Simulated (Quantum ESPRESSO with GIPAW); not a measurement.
## 19F and 17O NMR of K2TeOF4, calculated

Aim: the magnetic shielding of every site in K2TeOF4.

Main program and level: Quantum ESPRESSO with GIPAW 8.0dev (patched build); DFT, PBEsol, plane-wave PAW (pslibrary 1.0.0 recipes), scalar-relativistic, GIPAW; a patched development version of the program.

**1. The structure**

Symmetry: Cmcm, No. 63, orthorhombic system. Conventional cell: a = 6.300 Å, b = 13.989 Å, c = 6.517 Å, α = 90.00°, β = 90.00°, γ = 90.00°. Nearest to Te lie 1 O at 1.82 Å and 4 F at 2.09 Å. K has 8 F at 2.92 to 3.05 Å and 4 O at 3.15 to 3.26 Å nearest. Nearest to K lie 4 F at 2.52 Å and 1 O at 2.70 Å. Nearest to F lie 1 Te at 2.09 Å and 3 K at 2.52 to 3.05 Å. Nearest to O lie 1 Te at 1.82 Å and 5 K at 2.70 to 3.26 Å. Farther neighbours and most contacts between anions are not listed.

The cell is an entry of the Crystallography Open Database; it need not be the form that is stable at ambient conditions.

This structure had its atoms relaxed beforehand (DFT, PBEsol, plane-wave PAW (pslibrary 1.0.0 recipes), Quantum ESPRESSO with GIPAW), starting from the database entry, since shieldings follow bond lengths closely.

**2. Self-consistent run**

First the ground state. The response equations take the occupied wavefunctions as exact, so conv_thr is set much tighter than for an energy. No empty states are asked for: the response is solved without them. The mesh has a spacing of 0.37 Å⁻¹ at most. The PAW files were made with ld1.x from the pslibrary 1.0.0 recipes, with GIPAW reconstruction switched on (the recipe of F slightly mended, as the packaged one fails to give a sound file).

Input file scf.in:

```
&control
  calculation = 'scf'
  prefix = 'x'
  outdir = './tmp/'
  pseudo_dir = './'
/
&system
  ibrav = 0
  nat = 16
  ntyp = 4
  ecutwfc = 55
  ecutrho = 330
  nbnd = 58
/
&electrons
  conv_thr = 1.0d-10
  mixing_beta = 0.7
  electron_maxstep = 100
/
ATOMIC_SPECIES
  Te 127.600 Te.pbesol-n-kjpaw_psl.1.0.0-gipaw.UPF
  K 39.098 K.pbesol-spn-kjpaw_psl.1.0.0-gipaw.UPF
  F 18.998 F.pbesol-n-kjpaw_psl.1.0.0-gipaw.UPF
  O 15.999 O.pbesol-n-kjpaw_psl.1.0.0-gipaw.UPF
CELL_PARAMETERS angstrom
  3.15010000 -6.99430000 0.00000000
  3.15010000 6.99430000 0.00000000
  0.00000000 0.00000000 6.51700000
ATOMIC_POSITIONS crystal
  Te 0.89179776 0.10820224 0.75000000
  Te 0.10820224 0.89179776 0.25000000
  K 0.24990487 0.75009513 0.75000000
  K 0.75009513 0.24990487 0.25000000
  K 0.56854903 0.43145097 0.75000000
  K 0.43145097 0.56854903 0.25000000
  F 0.64903602 0.87227246 0.97095506
  F 0.35096398 0.12772754 0.47095506
  F 0.87227246 0.64903602 0.02904494
  F 0.12772754 0.35096398 0.52904494
  F 0.35096398 0.12772754 0.02904494
  F 0.64903602 0.87227246 0.52904494
  F 0.12772754 0.35096398 0.97095506
  F 0.87227246 0.64903602 0.47095506
  O 0.76140083 0.23859917 0.75000000
  O 0.23859917 0.76140083 0.25000000
K_POINTS automatic
  3 3 3 0 0 0
```

Run with:

```console
$ mpirun -np 4 pw.x -nk 4 -in scf.in > scf.out
```

The program printed:

```text
[...]
as large as its charge; the limit is 4.5
     Functions over the limit replaced by smooth ones with the moment of the charge, as mend_augmentation asks: 2
     This moves results (see INPUT_PW). Waves and levels in the save fit builds from 8.0dev_s219 on
     using ibrav=0 with symmetry is DISCOURAGED, use correct ibrav instead

     bravais-lattice index     =            0
     lattice parameter (alat)  =      14.4960  a.u.
     unit-cell volume          =    1937.9515 (a.u.)^3
     number of atoms/cell      =           16
     number of atomic types    =            4
     number of electrons       =       116.00
     number of Kohn-Sham states=           58
     kinetic-energy cutoff     =      55.0000  Ry
     charge density cutoff     =     330.0000  Ry
     scf convergence threshold =      1.0E-10
     mixing beta               =       0.7000
     number of iterations used =            8  plain     mixing
     Exchange-correlation= SLA-PW-PSX-PSC
                           (   1   4  10   8   0   0   0)
[...]
Te                6.00   127.60000     Te( 1.00)
     K                 9.00    39.09800     K ( 1.00)
     F                 7.00    18.99800     F ( 1.00)
     O                 6.00    15.99900     O ( 1.00)

      8 Sym. Ops., with inversion, found ( 4 have fractional translation)
[...]
number of k points=     8
[...]
Dense  grid:   196201 G-vectors     FFT dimensions: (  90,  90,  72)

     Smooth grid:   106737 G-vectors     FFT dimensions: (  72,  72,  60)

     Check: negative core charge=   -0.000002

     Initial potential from superposition of free atoms

     starting charge     115.9253, renormalised to     116.0000
     Starting wfcs are   80 randomized atomic wfcs

     Self-consistent Calculation

     iteration #  1     ecut=    55.00 Ry     beta= 0.70
     Davidson diagonalization with overlap
     ethr =  1.00E-02,  avg # of iterations =  2.0

     total energy              =   -1710.60599238 Ry
     estimated scf accuracy    <       3.49280165 Ry

     iteration #  2     ecut=    55.00 Ry     beta= 0.70
     Davidson diagonalization with overlap
     ethr =  3.01E-03,  avg # of iterations =  6.8

     total energy              =   -1710.46093002 Ry
     estimated scf accuracy    <      10.53047615 Ry

     iteration #  3     ecut=    55.00 Ry     beta= 0.70
     Davidson diagonalization with overlap
     ethr =  3.01E-03,  avg # of iterations =  5.9

     total energy              =   -1712.54137856 Ry
     estimated scf accuracy    <       0.58832939 Ry

[...]
total energy              =   -1712.61943335 Ry
[...]
iteration # 15     ecut=    55.00 Ry     beta= 0.70
     Davidson diagonalization with overlap
     ethr =  1.38E-12,  avg # of iterations =  6.0

     total energy              =   -1712.61943335 Ry
     estimated scf accuracy    <          3.2E-10 Ry

     iteration # 16     ecut=    55.00 Ry     beta= 0.70
     Davidson diagonalization with overlap
     ethr =  2.73E-13,  avg # of iterations =  6.0

     End of self-consistent calculation
     [one-electron energies left out]

!    total energy              =   -1712.61943335 Ry
     total all-electron energy =    -33872.179103 Ry
     estimated scf accuracy    <          1.0E-11 Ry

     The total energy is the sum of the following terms:
     one-electron contribution =    -319.49178768 Ry
     hartree contribution      =     222.88509348 Ry
     xc contribution           =    -168.12272152 Ry
     ewald contribution        =    -470.18258071 Ry
     one-center paw contrib.   =    -977.70743692 Ry

     convergence has been achieved in  16 iterations
[...]
JOB DONE.
```

Run time: 90 s. Hardware: 4 MPI ranks of Arm Neoverse V2, shared host; peak memory 1.7 GiB.

It converged in 16 cycles to an estimated accuracy of 1e-11 Ry, on 8 irreducible k-points.

(Part 1 of 2 ends here.)

[Banner, clock, file and message-heading lines were taken out of the pw.x and gipaw.x logs.]

[Logs are printed without paths, hosts, clocks, repeated set-up lines and the standing remarks that a program may print on its own settings, such as how far it seeks lower states.]

[Hosts, paths, dates, database ids (printed as entryN), source tags and the programs' standing remarks are cut or masked in the printed files.]

[Where no reference line passes its bar on scatter, no shift is given, so a measured shift of this compound may stand uncompared.]
